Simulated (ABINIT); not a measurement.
**MgI2 (Fm-3m): zone-centre phonons**

Aim: the zone-centre modes of MgI2 (Fm-3m).

Calculated with ABINIT 10.8.3; DFT LDA, scalar-relativistic, plane waves, HGH norm-conserving pseudopotentials.

The structure was built from a prototype and need not be the compound's stable phase.

### 1. The starting structure

It takes space group Fm-3m (No. 225, cubic). The conventional cell has a = 6.946 Å, b = 6.946 Å, c = 6.946 Å, α = 90.00°, β = 90.00°, γ = 90.00°. Nearest to Mg lie 8 I at 3.01 Å. Nearest to I lie 4 Mg at 3.01 Å. Farther neighbours and most contacts between anions are not listed.

As a file:

```cif
data_structure
_symmetry_space_group_name_H-M 'P 1'
_symmetry_Int_Tables_number 1
_cell_length_a 4.9114
_cell_length_b 4.9114
_cell_length_c 4.9114
_cell_angle_alpha 60.000
_cell_angle_beta 60.000
_cell_angle_gamma 60.000
_cell_volume 83.77
loop_
_atom_site_label
_atom_site_type_symbol
_atom_site_fract_x
_atom_site_fract_y
_atom_site_fract_z
_atom_site_occupancy
Mg1 Mg 0.00000 0.00000 0.00000 1
I2 I 0.25000 0.25000 0.25000 1
I3 I 0.75000 0.75000 0.75000 1
```

### 2. A first look

A first run with smearing and empty bands tells whether the crystal has a gap, which decides between fixed occupations and smearing later on.

File probe.abi:

```
# ground state
tolvrs 1.0d-08
prtden 1
prtwf 1

# basis, mesh and filling
ecut 30.0
ixc 7
ngkpt 4 4 4
nshiftk 1
shiftk 0.0 0.0 0.0
istwfk *1
occopt 7
tsmear 0.005
nband 14
nstep 100
diemac 9.0
prtebands 0
prtgsr 0

# cell and atoms
acell 9.281189544 9.281189544 9.281189544
rprim 
    0.0 0.7071067812 0.7071067812
    0.7071067812 0.0 0.7071067812
    0.7071067812 0.7071067812 0.0
ntypat 2
znucl 12 53
natom 3
typat 1 2 2
xred 
    0.0 0.0 0.0
    0.25 0.25 0.25
    0.75 0.75 0.75
pp_dirpath "./pseudo"
pseudos "Mg.hgh, I.hgh"
```

Command:

```console
$ OMP_NUM_THREADS=1 mpirun -n 4 abinit probe.abi > probe.log
```

Numbers of over 12 decimals in the logs are rounded to 6 here.

probe.abo, the main output file:

```text
[banners, grids, parts of the stress and lines that vanish by symmetry left out]
- input  file    -> probe.abi
- output file    -> probe.abo
- root for input  files -> probei
[...]
Symmetries : space group Fm -3 m (#225); Bravais cF (face-center cubic)
[...]
mpw =        4477          nfft =      110592          nkpt =           8
[...]
== DATASET  1 ==================================================================
[...]
cutoff_energies: {ecut:  30.0, pawecutdg:  -1.0, }
[...]
Exchange-correlation functional for the present dataset will be:
  LDA: Perdew-Wang 92 LSD fit to Ceperley-Alder data - ixc=7
[...]
ETOT  1  -24.026314371567    -2.403E+01 7.358E-02 4.689E+01
 ETOT  2  -24.051672390086    -2.536E-02 5.151E-03 3.226E+00
 ETOT  3  -24.051824068868    -1.517E-04 6.765E-04 2.337E-01
 ETOT  4  -24.051831895943    -7.827E-06 5.261E-04 5.024E-03
 ETOT  5  -24.051832110421    -2.145E-07 3.301E-04 5.593E-05
 ETOT  6  -24.051832113728    -3.307E-09 2.668E-04 1.873E-06
 ETOT  7  -24.051832113899    -1.709E-10 1.499E-04 2.430E-08
 ETOT  8  -24.051832113900    -1.023E-12 1.121E-04 4.527E-10
 At SCF step    8       vres2   =  4.53E-10 < tolvrs=  1.00E-08 =>converged.
[...]
sigma(1 1)= -2.89251582E-04  sigma(3 2)=  0.00000000E+00
  sigma(2 2)= -2.89251582E-04  sigma(3 1)=  0.00000000E+00
  sigma(3 3)= -2.89251582E-04  sigma(2 1)=  0.00000000E+00
[...]
convergence: {deltae: -1.023E-12, res2:  4.527E-10, residm:  1.121E-04, diffor: null, }
etotal    :  -2.40518321E+01
[...]
sigma(1 1)= -2.89251582E-04  sigma(3 2)=  0.00000000E+00
  sigma(2 2)= -2.89251582E-04  sigma(3 1)=  0.00000000E+00
  sigma(3 3)= -2.89251582E-04  sigma(2 1)=  0.00000000E+00
[...]
- sigma(1 1)= -8.51007536E+00  sigma(3 2)=  0.00000000E+00
- sigma(2 2)= -8.51007536E+00  sigma(3 1)=  0.00000000E+00
- sigma(3 3)= -8.51007536E+00  sigma(2 1)=  0.00000000E+00
[...]
fcart     -0.0000000000E+00 -0.0000000000E+00 -0.0000000000E+00
           strten     -2.8925158231E-04 -2.8925158231E-04 -2.8925158231E-04
================================================================================

[key lines of the parts left out:]
pressure_GPa:   8.5101E+00
```

The job ended after 3.4 s (4 MPI ranks of Arm Neoverse V2, shared host; 13 s of CPU time).

This step gave:

```yaml
volume_per_atom: 27.92 Å³
pressure: 8.510 GPa
gap_on_the_k_mesh: 0.1314 eV
```

A gap of 0.13 eV on this mesh is too small to trust, so smearing is kept; the printed pressure holds the stress of the finite basis too.

### 3. Rough relaxation

The typed start is rough, so a first relaxation with smearing and loose thresholds takes it towards rest cheaply.

File prerelax.abi:

```
# relaxation
ionmov 2
optcell 2
dilatmx 1.15
chkdilatmx 0
ntime 40
tolmxf 3.0d-04
tolvrs 1.0d-10
prtwf 0
prtden 0
chksymtnons 0

# basis, mesh and filling
ecut 31.0
ecutsm 3.0
ixc 7
ngkpt 4 4 4
nshiftk 1
shiftk 0.0 0.0 0.0
istwfk *1
occopt 7
tsmear 0.005
nband 14
nstep 100
diemac 9.0
prtebands 0
prtgsr 0

# cell and atoms
acell 9.281189544 9.281189544 9.281189544
rprim 
    0.0 0.7071067812 0.7071067812
    0.7071067812 0.0 0.7071067812
    0.7071067812 0.7071067812 0.0
ntypat 2
znucl 12 53
natom 3
typat 1 2 2
xred 
    0.0 0.0 0.0
    0.25 0.25 0.25
    0.75 0.75 0.75
pp_dirpath "./pseudo"
pseudos "Mg.hgh, I.hgh"
```

Command:

```console
$ OMP_NUM_THREADS=1 mpirun -n 4 abinit prerelax.abi > prerelax.log
```

prerelax.abo, the main output file:

```text
[banners, grids, parts of the stress and lines that vanish by symmetry left out]
- input  file    -> prerelax.abi
- output file    -> prerelax.abo
- root for input  files -> prerelaxi
[...]
Symmetries : space group Fm -3 m (#225); Bravais cF (face-center cubic)
[...]
mpw =        7120          nfft =      157464          nkpt =           8
[...]
== DATASET  1 ==================================================================
[...]
cutoff_energies: {ecut:  31.0, pawecutdg:  -1.0, }
[...]
Exchange-correlation functional for the present dataset will be:
  LDA: Perdew-Wang 92 LSD fit to Ceperley-Alder data - ixc=7
[...]
ETOT  1  -24.023283274788    -2.402E+01 5.116E-02 6.855E+01
 ETOT  2  -24.051671816237    -2.839E-02 6.348E-04 4.471E+00
 ETOT  3  -24.051814957527    -1.431E-04 9.237E-03 3.629E-01
 ETOT  4  -24.051824179155    -9.222E-06 4.183E-04 1.770E-02
[...]
ETOT  7  -24.065244226429    -2.487E-13 5.112E-12 1.381E-11
 At SCF step    7       vres2   =  1.38E-11 < tolvrs=  1.00E-10 =>converged.
[...]
sigma(1 1)= -9.84494408E-08  sigma(3 2)=  0.00000000E+00
  sigma(2 2)= -9.84494408E-08  sigma(3 1)=  0.00000000E+00
  sigma(3 3)= -9.84494408E-08  sigma(2 1)=  0.00000000E+00
[...]
convergence: {deltae: -2.487E-13, res2:  1.381E-11, residm:  5.112E-12, diffor: null, }
etotal    :  -2.40652442E+01
[...]
At Broyd/MD step   5, gradients are converged :
[...]
sigma(1 1)= -9.84494408E-08  sigma(3 2)=  0.00000000E+00
  sigma(2 2)= -9.84494408E-08  sigma(3 1)=  0.00000000E+00
  sigma(3 3)= -9.84494408E-08  sigma(2 1)=  0.00000000E+00
[...]
- sigma(1 1)= -2.89648255E-03  sigma(3 2)=  0.00000000E+00
- sigma(2 2)= -2.89648255E-03  sigma(3 1)=  0.00000000E+00
- sigma(3 3)= -2.89648255E-03  sigma(2 1)=  0.00000000E+00
[...]
fcart     -2.7584263563E-32 -2.7584263563E-32  2.7584263563E-32
           strten     -9.8449440836E-08 -9.8449440836E-08 -9.8449440837E-08
================================================================================

[key lines of the parts left out:]
pressure_GPa:   2.8965E-03
Total energy (etotal) [Ha]= -2.40652442264294E+01
```

Elapsed: 26 s, on 4 MPI ranks.

Step by step:

```
step  energy less that of the first step (eV)  largest force (eV/Å)  volume (Å³)
   1                                   0.0000                0.0000        83.77
   2                                  -0.1063                0.0000        85.98
   3                                  -0.3615                0.0000        97.73
   4                                  -0.3650                0.0000        99.22
   5                                  -0.3652                0.0000        99.53
```

```
conventional cell, symmetrised  before  after   change
                         a (Å)   6.946  7.357   +5.9 %
                         b (Å)   6.946  7.357   +5.9 %
                         c (Å)   6.946  7.357   +5.9 %
              volume (Å³/atom)   27.92  33.18  +18.8 %
```

The relaxed structure:

```cif
data_structure
_symmetry_space_group_name_H-M 'P 1'
_symmetry_Int_Tables_number 1
_cell_length_a 5.2019
_cell_length_b 5.2019
_cell_length_c 5.2019
_cell_angle_alpha 60.000
_cell_angle_beta 60.000
_cell_angle_gamma 60.000
_cell_volume 99.53
loop_
_atom_site_label
_atom_site_type_symbol
_atom_site_fract_x
_atom_site_fract_y
_atom_site_fract_z
_atom_site_occupancy
Mg1 Mg 0.00000 0.00000 0.00000 1
I2 I 0.25000 0.25000 0.25000 1
I3 I 0.75000 0.75000 0.75000 1
```

Numbers from this step:

| Quantity | Value |
| --- | --- |
| volume per atom | 33.18 Å³ |
| pressure | 0.002896 GPa |
| gap on the k-mesh | 0.6509 eV |

The volume changes by +18.8 % in this run and stands +18.8 % from the first cell.

### 4. Rough relaxation

The cell changed much, so the rough relaxation is repeated on a basis made for the new cell.

prerelax.abi, as its differences from that of step 3:

```diff
@@ -29,3 +29,3 @@
 # cell and atoms
-acell 9.281189544 9.281189544 9.281189544
+acell 9.830137439 9.830137439 9.830137439
 rprim
```

prerelax.abo, the main output file:

```text
[banners, grids, parts of the stress and lines that vanish by symmetry left out]
- input  file    -> prerelax.abi
- output file    -> prerelax.abo
- root for input  files -> prerelaxi
[...]
Symmetries : space group Fm -3 m (#225); Bravais cF (face-center cubic)
[...]
mpw =        8438          nfft =      216000          nkpt =           8
[...]
== DATASET  1 ==================================================================
[...]
cutoff_energies: {ecut:  31.0, pawecutdg:  -1.0, }
[...]
Exchange-correlation functional for the present dataset will be:
  LDA: Perdew-Wang 92 LSD fit to Ceperley-Alder data - ixc=7
[...]
ETOT  1  -24.038992020873    -2.404E+01 3.725E-02 1.093E+02
 ETOT  2  -24.065078394305    -2.609E-02 6.936E-03 5.430E+00
 ETOT  3  -24.065236009585    -1.576E-04 9.960E-04 4.489E-01
 ETOT  4  -24.065243504099    -7.495E-06 3.321E-04 3.310E-02
 ETOT  5  -24.065244208263    -7.042E-07 3.914E-04 7.496E-04
 ETOT  6  -24.065244226107    -1.784E-08 1.074E-04 8.215E-06
 ETOT  7  -24.065244226342    -2.352E-10 1.155E-04 1.372E-07
 ETOT  8  -24.065244226343    -1.130E-12 3.114E-05 2.862E-09
 ETOT  9  -24.065244226345    -1.254E-12 3.306E-05 1.131E-11
 At SCF step    9       vres2   =  1.13E-11 < tolvrs=  1.00E-10 =>converged.
[...]
sigma(1 1)= -9.85664603E-08  sigma(3 2)=  0.00000000E+00
  sigma(2 2)= -9.85664603E-08  sigma(3 1)=  0.00000000E+00
  sigma(3 3)= -9.85664603E-08  sigma(2 1)=  0.00000000E+00
[...]
convergence: {deltae: -1.254E-12, res2:  1.131E-11, residm:  3.306E-05, diffor: null, }
etotal    :  -2.40652442E+01
[...]
At Broyd/MD step   1, gradients are converged :
[...]
sigma(1 1)= -9.85664603E-08  sigma(3 2)=  0.00000000E+00
  sigma(2 2)= -9.85664603E-08  sigma(3 1)=  0.00000000E+00
  sigma(3 3)= -9.85664603E-08  sigma(2 1)=  0.00000000E+00
[...]
- sigma(1 1)= -2.89992538E-03  sigma(3 2)=  0.00000000E+00
- sigma(2 2)= -2.89992538E-03  sigma(3 1)=  0.00000000E+00
- sigma(3 3)= -2.89992538E-03  sigma(2 1)=  0.00000000E+00
[...]
fcart     -0.0000000000E+00 -0.0000000000E+00 -0.0000000000E+00
           strten     -9.8566460258E-08 -9.8566460259E-08 -9.8566460257E-08
================================================================================

[key lines of the parts left out:]
pressure_GPa:   2.8999E-03
Total energy (etotal) [Ha]= -2.40652442263447E+01
```

The job ended after 7.9 s (4 MPI ranks; 31 s of CPU time).

Little changed from the start: no atom moved by 0.005 Å and no cell edge by 0.1 %.

This step gave:

```
pressure : 0.002900 GPa
```

The volume changes by +0.0 % in this run and stands +18.8 % from the first cell.

### 5. Relaxing the cell and atoms

The harmonic expansion needs vanishing forces, and a free crystal bears no stress, so cell and atoms are brought to rest. Stress is more sensitive to the basis than forces are: the last 3 Ha under the cutoff are smoothed with ecutsm, and the cutoff is raised above that of the later runs.

relax.abi, as its differences from prerelax.abi of step 4:

```diff
@@ -3,7 +3,6 @@
 optcell 2
-dilatmx 1.15
-chkdilatmx 0
+dilatmx 1.08
 ntime 40
-tolmxf 3.0d-04
-tolvrs 1.0d-10
+tolmxf 1.0d-05
+tolvrs 1.0d-14
 prtwf 0
@@ -13,6 +12,6 @@
 # basis, mesh and filling
-ecut 31.0
+ecut 38.0
 ecutsm 3.0
 ixc 7
-ngkpt 4 4 4
+ngkpt 6 6 6
 nshiftk 1
@@ -21,3 +20,3 @@
 occopt 7
-tsmear 0.005
+tsmear 0.001
 nband 14
```

Command:

```console
$ OMP_NUM_THREADS=1 mpirun -n 4 abinit relax.abi > relax.log
```

relax.abo, the main output file:

```text
[banners, grids, parts of the stress and lines that vanish by symmetry left out]
- input  file    -> relax.abi
- output file    -> relax.abo
- root for input  files -> relaxi
[...]
Symmetries : space group Fm -3 m (#225); Bravais cF (face-center cubic)
[...]
mpw =        9493          nfft =      216000          nkpt =          16
[...]
== DATASET  1 ==================================================================
[...]
cutoff_energies: {ecut:  38.0, pawecutdg:  -1.0, }
[...]
Exchange-correlation functional for the present dataset will be:
  LDA: Perdew-Wang 92 LSD fit to Ceperley-Alder data - ixc=7
[...]
ETOT  1  -24.026267500918    -2.403E+01 5.492E-02 1.145E+02
 ETOT  2  -24.065322506629    -3.906E-02 9.149E-03 5.030E+00
 ETOT  3  -24.065458026065    -1.355E-04 1.635E-03 5.447E-01
 ETOT  4  -24.065468866718    -1.084E-05 4.883E-04 5.666E-02
 ETOT  5  -24.065469942205    -1.075E-06 8.152E-04 9.077E-04
[...]
At SCF step   11       vres2   =  5.82E-16 < tolvrs=  1.00E-14 =>converged.
[...]
sigma(1 1)=  1.31093670E-07  sigma(3 2)=  0.00000000E+00
  sigma(2 2)=  1.31093670E-07  sigma(3 1)=  0.00000000E+00
  sigma(3 3)=  1.31093670E-07  sigma(2 1)=  0.00000000E+00
[...]
convergence: {deltae: -1.009E-12, res2:  5.823E-16, residm:  1.987E-05, diffor: null, }
etotal    :  -2.40654700E+01
[...]
ETOT  1  -24.065469964883    -2.407E+01 8.924E-06 1.615E-06
[...]
At SCF step    7       vres2   =  2.15E-16 < tolvrs=  1.00E-14 =>converged.
[...]
sigma(1 1)=  1.17311529E-07  sigma(3 2)=  0.00000000E+00
  sigma(2 2)=  1.17311529E-07  sigma(3 1)=  0.00000000E+00
  sigma(3 3)=  1.17311529E-07  sigma(2 1)=  0.00000000E+00
[...]
convergence: {deltae: -5.898E-13, res2:  2.150E-16, residm:  2.382E-06, diffor: null, }
etotal    :  -2.40654700E+01
[...]
ETOT  1  -24.065469962228    -2.407E+01 2.070E-06 1.169E-04
[...]
ETOT  7  -24.065469968931    -2.487E-14 1.082E-06 1.695E-14
 ETOT  8  -24.065469968932    -2.700E-13 1.450E-06 5.919E-17
 At SCF step    8       vres2   =  5.92E-17 < tolvrs=  1.00E-14 =>converged.
[...]
sigma(1 1)= -1.47637089E-11  sigma(3 2)=  0.00000000E+00
  sigma(2 2)= -1.47637102E-11  sigma(3 1)=  0.00000000E+00
  sigma(3 3)= -1.47637085E-11  sigma(2 1)=  0.00000000E+00
[...]
convergence: {deltae: -2.700E-13, res2:  5.919E-17, residm:  1.450E-06, diffor: null, }
etotal    :  -2.40654700E+01
[...]
At Broyd/MD step   3, gradients are converged :
[...]
sigma(1 1)= -1.47637089E-11  sigma(3 2)=  0.00000000E+00
  sigma(2 2)= -1.47637102E-11  sigma(3 1)=  0.00000000E+00
  sigma(3 3)= -1.47637085E-11  sigma(2 1)=  0.00000000E+00
[...]
- sigma(1 1)= -4.34363313E-07  sigma(3 2)=  0.00000000E+00
- sigma(2 2)= -4.34363351E-07  sigma(3 1)=  0.00000000E+00
- sigma(3 3)= -4.34363300E-07  sigma(2 1)=  0.00000000E+00
[...]
fcart     -0.0000000000E+00 -0.0000000000E+00 -0.0000000000E+00
           strten     -1.4763708919E-11 -1.4763710220E-11 -1.4763708485E-11
================================================================================

[key lines of the parts left out:]
pressure_GPa:   4.3436E-07
Total energy (etotal) [Ha]= -2.40654699689316E+01
```

Elapsed: 41 s, on 4 MPI ranks.

Little changed from the start: no atom moved by 0.005 Å and no cell edge by 0.1 %.

Read from the output:

| Quantity | Value |
| --- | --- |
| volume per atom | 33.17 Å³ |
| pressure | 4.34e-7 GPa |
| gap on the k-mesh | 0.6544 eV |

The volume changes by -0.0 % in this run and stands +18.8 % from the first cell.

### 6. Self-consistent run for the response

First-order wavefunctions inherit every error of the ground state, hence the very tight tolvrs. Smearing stays on, as the first look found no gap above 0.3 eV.

File gs.abi:

```
# ground state
tolvrs 1.0d-16
prtden 1
prtwf 1

# basis, mesh and filling
ecut 30.0
ixc 7
ngkpt 6 6 6
nshiftk 1
shiftk 0.0 0.0 0.0
istwfk *1
occopt 7
tsmear 0.001
nband 14
nstep 100
diemac 9.0
prtebands 0
prtgsr 0

# cell and atoms
acell 9.829769747 9.829769747 9.829769747
rprim 
    0.0 0.7071067812 0.7071067812
    0.7071067812 0.0 0.7071067812
    0.7071067812 0.7071067812 0.0
ntypat 2
znucl 12 53
natom 3
typat 1 2 2
xred 
    0.0 0.0 0.0
    0.25 0.25 0.25
    0.75 0.75 0.75
pp_dirpath "./pseudo"
pseudos "Mg.hgh, I.hgh"
```

Command:

```console
$ OMP_NUM_THREADS=1 mpirun -n 4 abinit gs.abi > gs.log
```

gs.abo, the main output file:

```text
[banners, grids, parts of the stress and lines that vanish by symmetry left out]
- input  file    -> gs.abi
- output file    -> gs.abo
- root for input  files -> gsi
[...]
Symmetries : space group Fm -3 m (#225); Bravais cF (face-center cubic)
[...]
mpw =        5303          nfft =      125000          nkpt =          16
[...]
== DATASET  1 ==================================================================
[...]
cutoff_energies: {ecut:  30.0, pawecutdg:  -1.0, }
[...]
Exchange-correlation functional for the present dataset will be:
  LDA: Perdew-Wang 92 LSD fit to Ceperley-Alder data - ixc=7
[...]
ETOT  1  -24.038433849251    -2.404E+01 4.768E-02 6.507E+01
 ETOT  2  -24.065281570653    -2.685E-02 9.292E-03 2.920E+00
 ETOT  3  -24.065421738390    -1.402E-04 9.020E-04 2.955E-01
 ETOT  4  -24.065431512458    -9.774E-06 5.129E-04 2.839E-02
 ETOT  5  -24.065432499346    -9.869E-07 2.675E-04 5.280E-04
[...]
ETOT 11  -24.065432521162    -4.050E-13 3.222E-05 4.415E-16
 ETOT 12  -24.065432521161     1.066E-12 1.712E-05 6.162E-18
 At SCF step   12       vres2   =  6.16E-18 < tolvrs=  1.00E-16 =>converged.
[...]
sigma(1 1)=  4.52655165E-07  sigma(3 2)=  0.00000000E+00
  sigma(2 2)=  4.52655165E-07  sigma(3 1)=  0.00000000E+00
  sigma(3 3)=  4.52655165E-07  sigma(2 1)=  0.00000000E+00
[...]
convergence: {deltae:  1.066E-12, res2:  6.162E-18, residm:  1.712E-05, diffor: null, }
etotal    :  -2.40654325E+01
[...]
sigma(1 1)=  4.52655165E-07  sigma(3 2)=  0.00000000E+00
  sigma(2 2)=  4.52655165E-07  sigma(3 1)=  0.00000000E+00
  sigma(3 3)=  4.52655165E-07  sigma(2 1)=  0.00000000E+00
[...]
- sigma(1 1)=  1.33175747E-02  sigma(3 2)=  0.00000000E+00
- sigma(2 2)=  1.33175747E-02  sigma(3 1)=  0.00000000E+00
- sigma(3 3)=  1.33175747E-02  sigma(2 1)=  0.00000000E+00
[...]
fcart     -0.0000000000E+00 -0.0000000000E+00 -0.0000000000E+00
           strten      4.5265516469E-07  4.5265516470E-07  4.5265516469E-07
================================================================================

[key lines of the parts left out:]
pressure_GPa:  -1.3318E-02
```

Elapsed: 11 s, on 4 MPI ranks; 43 s of CPU time.

This step gave:

```yaml
pressure: -0.01332 GPa
gap_on_the_k_mesh: 0.6542 eV
```

The cell stands at -0.013 GPa, close enough for phonons.

(Part 1 of 3 ends here.)

[Host names and launcher messages were left out of these logs when they were recorded.]

[Logs are printed without paths, hosts, clocks, repeated set-up lines and the standing remarks that a program may print on its own settings, such as how far it seeks lower states.]

[Hosts, paths, dates, database ids (printed as entryN), source tags and the programs' standing remarks are cut or masked in the printed files.]
